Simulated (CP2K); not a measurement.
Two runs for the C K edge of benzofuran. Run A: CP2K XAS_TDP, all-electron GAPW, PBEh(45%), aug-cc-pVDZ, TDA, no relativity. Run B differs in one setting.

First lines with a strength over 0.0015. A:

```tsv
atom	energy (eV)	states	strength, one atom
C1 (bonded to 2 C and H)	281.66	1	0.0515
	284.19	1	0.0108
	285.30	1	0.0021
	285.99	1	0.0017
	286.03	1	0.0040
C2 (bonded to 2 C and H)	281.48	1	0.0508
	283.57	1	0.0017
	284.31	1	0.0109
	285.87	1	0.0039
	286.91	2	0.0062
C3 (bonded to 2 C and H)	281.48	1	0.0485
	284.48	1	0.0111
	285.37	1	0.0024
	285.75	1	0.0026
	285.92	1	0.0019
C4 (bonded to 2 C and O)	283.18	1	0.0576
	286.30	1	0.0089
	286.51	1	0.0140
	286.98	1	0.0045
	287.38	1	0.0016
C6 (bonded to C, O and H)	282.57	1	0.0557
	285.81	1	0.0177
	286.54	1	0.0165
	286.76	1	0.0024
	286.86	1	0.0024
C7 (bonded to 2 C and H)	281.77	1	0.0424
	284.29	1	0.0091
	284.37	1	0.0104
	285.39	1	0.0024
	285.91	1	0.0038
```

B:

```tsv
atom	energy (eV)	states	strength, one atom
C1 (bonded to 2 C and H)	287.36	1	0.0505
	289.88	1	0.0106
	291.00	1	0.0021
	291.69	1	0.0017
	291.73	1	0.0039
C2 (bonded to 2 C and H)	287.13	1	0.0498
	289.22	1	0.0017
	289.95	1	0.0107
	291.52	1	0.0039
	292.56	2	0.0061
C3 (bonded to 2 C and H)	287.27	1	0.0475
	290.27	1	0.0109
	291.16	1	0.0024
	291.54	1	0.0025
	291.71	1	0.0018
C4 (bonded to 2 C and O)	288.63	1	0.0565
	291.75	1	0.0087
	291.96	1	0.0138
	292.43	1	0.0044
	292.83	1	0.0016
C6 (bonded to C, O and H)	288.32	1	0.0545
	291.56	1	0.0174
	292.28	1	0.0162
	292.51	1	0.0024
	292.61	1	0.0023
C7 (bonded to 2 C and H)	287.66	1	0.0415
	290.18	1	0.0089
	290.26	1	0.0102
	291.28	1	0.0024
	291.81	1	0.0037
```

**Question.** Which was it: GW2X switched on, the basis, the functional, scalar relativity switched on?

GW2X switched on. GW2X shifts an atom's lines together and keeps their spacings. Against PBEh(45%) in aug-cc-pVDZ, the leading lines move by +5.70 eV (C1, to 287.36), +5.65 eV (C2, to 287.13), +5.79 eV (C3, to 287.27), +5.45 eV (C4, to 288.63), +5.75 eV (C6, to 288.32) and +5.89 eV (C7, to 287.66).

What the underlying runs cost (CP2K, core-level spectrum, PBEh(45%), all-electron, C8H6O, 15 atoms, basis aug-cc-pVDZ): 2 runs, 86 s to 3.1 min each, on 2 threads of Arm Neoverse V2, shared host.

[Banner, clock and machine lines of the logs are left out without a mark of their own.]

[Logs are printed without paths, hosts, clocks, repeated set-up lines and the standing remarks that a program may print on its own settings, such as how far it seeks lower states.]

[Hosts, paths, dates, database ids (printed as entryN), source tags and the programs' standing remarks are cut or masked in the printed files.]
